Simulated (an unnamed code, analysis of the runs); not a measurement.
# Scatterers in a linear Tc chain, part 2 of 3

Aim: how strongly do single defects scatter electrons in this chain?

unnamed code; DFT PBE, plane waves, PAW; relaxation of a chain's period (the session's first sound run).

So far. Step 3 (The wire at its relaxed period): At the computed energy nearest the Fermi level there are 6 channels a spin, and the thermal average gives 6.00 G₀. Step 4 (Relaxing the junction): The largest force component on a free atom ends at 0.028 eV/Å, under the limit of 0.03. Li ends nearest to Tc at 2.54 Å, Tc at 3.01 Å and Tc at 3.01 Å. 3 atoms of the wire itself, hydrogen apart, moved by over 0.45 Å, up to 0.96 Å.

**5. Transmission, 13 atoms, defect Li placed at the side, top site, PAW set dft+soft 2**

This step: DFT PBE, plane waves, PAW; transmission of a junction in a chain (unnamed code).

The cell is now read as a scatterer between two semi-infinite leads, named by two sites one period apart. The scattering states in its self-consistent potential are matched to the leads' states at each energy. One point across is taken, as for a wire in vacuum.

input.yaml reads:

```yaml
crystal:
  lattice:
    - [7.5, 0.0, 0.0]
    - [0.0, 7.5, 0.0]
    - [0.0, 0.0, 26.0229557235]
  atoms:
    - { symbol: Tc, position: [0.5, 0.5, 0.0] }
    - { symbol: Tc, position: [0.5, 0.5, 0.083333333] }
    - { symbol: Tc, position: [0.5, 0.5, 0.166666667] }
    - { symbol: Tc, position: [0.5, 0.5, 0.25] }
    - { symbol: Tc, position: [0.5, 0.6252553343, 0.3416838014] }
    - { symbol: Tc, position: [0.5, 0.5029102163, 0.4125045417] }
    - { symbol: Tc, position: [0.5, 0.4257049697, 0.5] }
    - { symbol: Tc, position: [0.5, 0.5029102163, 0.5874954583] }
    - { symbol: Tc, position: [0.5, 0.6252553343, 0.6583161986] }
    - { symbol: Tc, position: [0.5, 0.5, 0.75] }
    - { symbol: Tc, position: [0.5, 0.5, 0.833333333] }
    - { symbol: Tc, position: [0.5, 0.5, 0.916666667] }
    - { symbol: Li, position: [0.5, 0.7650074562, 0.5] }
kpoints:
  mp_grid: { grid: [1, 1, 5] }
scf:
  occupations: { method: fermi_dirac, width: 0.05 }
hamiltonian:
  xc: pbe
output:
  transmission:
    e_range: [-2, 2]
    de: 0.035
    kmesh: [1, 1]
    reduced_basis: true
    leads: [[11, 0]]
  dos: { projected: true, e_range: [-4, 3] }
  write_potential: true
  write_density: true
  volumetric_format: npy
  elf: true
```

On the command line:

```bash
$ dft run input.yaml --threads 4 --pin off --max-ram 8192MiB --backend cpu --events-out ev --progress --plain --runs-dir out
```

It took 90 s on 4 threads of Arm Neoverse V1, shared host; peak memory 2.9 GiB.

This step gave:

```
energy at zero smearing                                      : -64931.5429 eV
transmission at the energy nearest the Fermi level, one spin : 2.180
step of the lead's Hamiltonian                               : 53.6 meV
conductance of the junction                                  : 2.202 G₀
```

The transmission, one spin by energy, zero at the Fermi level:

energy (eV), transmission, one spin and a bar from the least value:
```
   -2.000       0.91 #
   -1.790       1.02 ##
   -1.615       0.87 
   -1.405       1.20 ####
   -1.195       1.64 ##########
   -0.985       2.16 #################
   -0.880       3.17 ##############################
   -0.810       2.36 ###################
   -0.600       2.04 ###############
   -0.390       2.60 ######################
   -0.250       2.96 ###########################
   -0.215       2.78 #########################
   -0.005       2.18 #################
    0.205       2.56 ######################
    0.345       2.77 #########################
    0.415       2.70 ########################
    0.590       1.51 ########
    0.800       1.65 ##########
    1.010       1.94 ##############
    1.185       1.21 ####
    1.395       1.43 #######
    1.605       1.72 ###########
    1.815       1.61 ##########
```

Table of open channels of the lead, one spin by energy, zero at the Fermi level:

```
energy (eV)  open channels of the lead, one spin
     -2.000                                    3
     -1.790                                    3
     -1.615                                    3
     -1.405                                    5
     -1.195                                    6
     -0.985                                    6
     -0.810                                    6
     -0.600                                    6
     -0.390                                    6
     -0.215                                    6
     -0.005                                    6
      0.205                                    6
      0.415                                    6
      0.590                                    6
      0.800                                    4
      1.010                                    4
      1.185                                    4
      1.395                                    4
      1.605                                    4
      1.815                                    4
```

Projected DOS an atom over height of the atomic layer and energy from the Fermi level. Layers: Tc Tc Tc Tc Tc Tc LiTc Tc Tc Tc Tc Tc (hydrogen named only where alone); broadened by a Gaussian of 0.15 eV, since few k-points sample the long cell.

Values in states/eV, 22 rows by 12 columns, each cell a mean:
```
0.17 0.70 1.09 1.06 1.00 0.76 0.39 0.76 1.00 1.06 1.09 0.70
0.58 0.50 0.72 0.92 1.63 1.24 0.39 1.24 1.63 0.92 0.72 0.50
2.08 1.46 1.24 1.24 2.25 1.81 0.81 1.81 2.25 1.24 1.24 1.46
3.36 2.97 2.41 1.91 2.37 2.15 1.14 2.15 2.37 1.91 2.41 2.97
1.97 2.41 2.87 2.89 2.02 2.16 0.96 2.16 2.02 2.89 2.87 2.41
2.74 1.56 2.01 3.65 1.63 2.01 0.87 2.01 1.63 3.65 2.01 1.56
2.25 2.09 1.40 3.59 1.84 1.57 1.52 1.57 1.84 3.59 1.40 2.09
1.14 2.85 0.95 3.15 2.12 1.27 1.97 1.27 2.12 3.15 0.95 2.85
2.37 1.87 1.74 2.59 2.06 1.36 1.77 1.36 2.06 2.59 1.74 1.87
3.06 2.09 2.79 2.90 3.05 1.78 2.30 1.78 3.05 2.90 2.79 2.09
2.45 3.78 4.26 3.09 2.88 2.77 1.69 2.77 2.88 3.09 4.26 3.78
3.53 4.10 3.29 2.35 2.55 2.99 1.21 2.99 2.55 2.35 3.29 4.10
1.08 1.64 0.97 1.42 1.80 1.66 0.84 1.66 1.80 1.42 0.97 1.64
0.21 0.47 0.32 0.62 0.97 1.01 0.80 1.01 0.97 0.62 0.32 0.47
0.30 0.13 0.25 0.29 0.41 0.66 0.59 0.66 0.41 0.29 0.25 0.13
1.95 0.26 1.11 1.38 0.29 0.46 0.19 0.46 0.29 1.38 1.11 0.26
2.37 0.35 1.21 1.85 0.46 0.54 0.19 0.54 0.46 1.85 1.21 0.35
0.46 0.12 0.27 0.41 0.26 0.28 0.06 0.28 0.26 0.41 0.27 0.12
0.11 0.53 0.80 0.25 1.42 1.65 0.05 1.65 1.42 0.25 0.80 0.53
0.26 1.14 1.88 0.83 2.85 3.46 0.35 3.46 2.85 0.83 1.88 1.14
0.19 0.78 1.41 0.85 2.29 3.00 0.59 3.00 2.29 0.85 1.41 0.78
0.11 0.24 0.45 0.40 0.99 1.20 0.26 1.20 0.99 0.40 0.45 0.24
```
Columns: height of the atomic layer (Å) from 0 to 23.9 (not evenly spaced); rows upwards: energy from the Fermi level (eV) from -3.98 to 1.47.

Electrostatic potential energy in the cb plane at fractional x = 0.500, with atoms of Tc and Li within 0.2 Å of it. With pseudopotentials it is smooth inside the atoms' cores, unlike the true potential.

Ten even steps from '0' (-127 eV) to '9' (4 eV), each cell a mean:
```
99999999999999999999999999999999999999999999
99999999999999999999999999999999999999999999
99999999999999999999998999999999999999999999
99999999999999999999987799999999999999999999
99999999998899999999976789999999988999999999
99999999975578999999987899999999755799999999
99999999850037999999999999999998400489999999
99987899840027877899999999987787200389987899
78741379862257621489998999851267522689741378
68600068988788400178864689720038877899600058
68610169999998510378610168830158999999720168
89865689999999865788610058875689999999865689
99998999999999998999742479998899999999998999
99999999999999999999987899999999999999999999
99999999999999999999999999999999999999999999
99999999999999999999999999999999999999999999
99999999999999999999999999999999999999999999
99999999999999999999999999999999999999999999
99999999999999999999999999999999999999999999
99999999999999999999999999999999999999999999
```
Columns run along c (16.0 Å, from fractional 0.19 to 0.81 of the cell; values clipped at the 3rd and 97th percentile), rows up along b (7.5 Å). Atoms in or near the plane, at fractional coordinates: Tc at (0.25, 0.50), Tc at (0.34, 0.63), Tc at (0.41, 0.50), Tc at (0.50, 0.43), Tc at (0.59, 0.50), Tc at (0.66, 0.63), Tc at (0.75, 0.50), Li at (0.50, 0.77).

Valence density in the cb plane at fractional x = 0.500, with atoms of Tc and Li within 0.2 Å of it. It is the smooth field of the valence electrons, not physical close to the nuclei.

Ten even steps from '0' (0.0 e/Å³) to '9' (7.6 e/Å³), each cell a mean:
```
00000000000000000000000000000000000000000000
00000000000000000000000000000000000000000000
00000000000000000000000000000000000000000000
00000000000000000000014100000000000000000000
00000000000000000000039400000000000000000000
00000000014420000000013100000000244100000000
00000000148961000000000000000001598510000000
00012100159872122100000000012212699610012100
21257520036742368410000000147731377310157520
31388830001111598720134310278951111000388841
21279820000001389621279831159841000000279731
10124310000000134200388831023310000000024310
00000000000000000000157520000000000000000000
00000000000000000000012100000000000000000000
00000000000000000000000000000000000000000000
00000000000000000000000000000000000000000000
00000000000000000000000000000000000000000000
00000000000000000000000000000000000000000000
00000000000000000000000000000000000000000000
00000000000000000000000000000000000000000000
```
Columns run along c (16.0 Å, from fractional 0.19 to 0.81 of the cell), rows up along b (7.5 Å). Atoms in or near the plane, at fractional coordinates: Tc at (0.25, 0.50), Tc at (0.34, 0.63), Tc at (0.41, 0.50), Tc at (0.50, 0.43), Tc at (0.59, 0.50), Tc at (0.66, 0.63), Tc at (0.75, 0.50), Li at (0.50, 0.77).

ELF in the cb plane at fractional x = 0.500, with atoms of Tc and Li within 0.2 Å of it. It is the smooth field of the valence electrons, not physical close to the nuclei.

Values in units of 1e-1, 11 rows by 16 columns, each cell a mean:
```
0.3 0.5 0.7 1.0 1.0 0.9 1.3 0.2 0.1 1.1 1.0 0.9 1.1 0.8 0.6 0.4
1.2 1.3 1.6 1.3 1.3 1.9 3.7 1.5 3.7 2.5 2.7 1.3 1.3 1.4 1.6 1.2
2.9 2.3 2.9 2.7 3.0 3.2 4.7 3.4 6.7 3.4 4.1 2.3 3.5 2.3 2.7 2.7
3.5 2.4 3.0 5.6 5.6 3.3 3.4 3.3 2.3 4.1 3.3 4.6 6.1 3.6 2.6 3.2
3.8 6.1 3.9 5.4 5.5 5.3 4.7 4.0 3.8 3.9 6.2 4.9 6.1 3.4 5.9 4.4
4.6 5.4 4.9 3.3 3.7 5.4 5.4 4.7 5.9 4.2 5.5 4.4 3.7 3.4 5.5 5.1
3.3 5.1 2.6 3.1 3.1 4.1 4.0 5.3 5.7 3.4 5.0 2.7 3.5 2.1 4.9 3.7
3.2 1.9 1.1 1.8 2.0 1.6 3.1 3.0 3.8 3.2 2.0 1.6 2.1 1.2 1.5 2.9
2.4 1.6 0.8 0.7 1.1 1.8 2.8 1.3 1.1 2.3 2.3 1.2 0.8 0.7 1.3 2.2
1.0 1.0 0.5 0.4 0.8 1.4 1.4 0.8 0.7 1.1 1.5 1.0 0.6 0.3 0.8 1.0
0.3 0.4 0.3 0.6 0.8 0.6 0.4 0.4 0.4 0.4 0.5 0.7 0.8 0.3 0.4 0.3
```
Columns run along c (16.0 Å, from fractional 0.19 to 0.81 of the cell), rows up along b (7.5 Å). Atoms in or near the plane, at fractional coordinates: Tc at (0.25, 0.50), Tc at (0.34, 0.63), Tc at (0.41, 0.50), Tc at (0.50, 0.43), Tc at (0.59, 0.50), Tc at (0.66, 0.63), Tc at (0.75, 0.50), Li at (0.50, 0.77).

By hand: the program gives 3.0336 × 10^14 S/m² over the cell's cross-section of 56.25 Å² = 5.625 × 10^-19 m², so one cell conducts 1.706 × 10^-4 S. Divided by G0 = 2e²/h = 7.748 × 10^-5 S this is 2.20 G0, a resistance of 5.86 kΩ.

The conductance is 2.20 G₀, with 6 channels a spin open in the lead. The lead's Hamiltonian steps by 53.6 meV, which the program calls too much for a lead.

**6. Conductance and thermopower from T(E), 13 atoms**

This step: Landauer integrals over the computed T(E), interpolated linearly between its energies (analysis of the runs above).

Conductance and thermopower are moments of T(E) over the thermal window; sliding the window along E stands for a gate that leaves T(E) rigid.

Numbers from this step:

* conductance at 300 K, interpolated from T(E): 2.204 G₀
* thermopower at 300 K: -1.132 μV/K
* Lorenz number over L0: 1.029

T(E) held rigid; rough near sharp steps of T(E). Conductance at 300 K against shift of the leads' level:

```
shift of the leads' level (eV)  conductance at 300 K (G₀)
                         -1.65                      0.913
                         -1.55                      0.807
                         -1.45                      0.999
                         -1.40                       1.22
                         -1.30                       1.46
                         -1.20                       1.63
                         -1.10                       1.84
                         -1.05                       1.96
                         -0.95                       2.39
                         -0.85                       2.68
                         -0.75                       2.10
                         -0.65                       1.96
                         -0.60                       2.05
                         -0.50                       2.31
                         -0.40                       2.52
                         -0.30                       2.28
                         -0.20                       2.57
                         -0.15                       2.42
                         -0.05                       2.21
                          0.05                       2.24
                          0.15                       2.43
                          0.20                       2.54
                          0.30                       2.71
                          0.40                       2.67
                          0.50                       2.21
                          0.60                       1.51
                          0.65                       1.29
                          0.75                       1.37
                          0.85                       1.52
                          0.95                       1.58
                          1.05                       1.66
                          1.10                       1.46
                          1.20                       1.24
                          1.30                       1.29
                          1.40                       1.44
                          1.45                       1.51
                          1.55                       1.65
                          1.65                       1.72
```

T(E) held rigid; rough near sharp steps of T(E). Thermopower at 300 K against shift of the leads' level:

```
shift of the leads' level (eV)  thermopower at 300 K (μV/K)
                         -1.65                         8.66
                         -1.55                         1.97
                         -1.40                        -24.0
                         -1.30                        -7.05
                         -1.20                        -8.95
                         -1.10                        -9.43
                         -0.95                        -16.4
                         -0.85                         9.26
                         -0.75                         16.7
                         -0.65                        -5.50
                         -0.50                        -9.48
                         -0.40                       0.0245
                         -0.30                        0.471
                         -0.15                         9.03
                         -0.05                         2.39
                          0.05                        -3.85
                          0.15                        -6.53
                          0.30                        -2.49
                          0.40                         6.25
                          0.50                         21.8
                          0.65                         14.1
                          0.75                        -14.1
                          0.85                         2.35
                          0.95                        -12.1
                          1.10                         18.4
                          1.20                         3.21
                          1.30                        -6.39
                          1.40                        -8.02
                          1.55                        -4.91
                          1.65                       -0.221
```

The two levels move by half the bias each and T(E) is held rigid. Current from the zero-bias T(E) against bias:

```
bias (V)  current from the zero-bias T(E) (μA)
   0.000                                     0
   0.100                                  17.1
   0.200                                  34.6
   0.300                                  52.9
   0.400                                  72.2
   0.500                                  92.2
   0.600                                   112
   0.700                                   131
   0.800                                   152
   0.900                                   171
   1.000                                   190
   1.100                                   206
   1.200                                   221
   1.300                                   234
   1.400                                   246
   1.500                                   259
   1.600                                   273
   1.700                                   289
   1.800                                   305
   1.900                                   321
   2.000                                   336
```

By hand, Mott's formula: S = −(π²k²T/3e) d ln T/dE, and π²k²T/3e = 7.33 μV/K × eV at 300 K. The computed T is 2.20 at -0.075 eV and 2.25 at +0.065 eV, so d ln T/dE ≈ 0.147 per eV and S ≈ -1.08 μV/K, against -1.13 from the integrals.

The thermopower is -1.13 μV/K. The Lorenz ratio is 1.03, where the Wiedemann-Franz law gives 1. Moving the level by up to 0.1 eV either way gives -5.7 to 6.5 μV/K.

[end of part 2 of 3]

[Logs are printed without paths, hosts, clocks, repeated set-up lines and the standing remarks that a program may print on its own settings, such as how far it seeks lower states.]

[Hosts, paths, dates, database ids (printed as entryN), source tags and the programs' standing remarks are cut or masked in the printed files.]
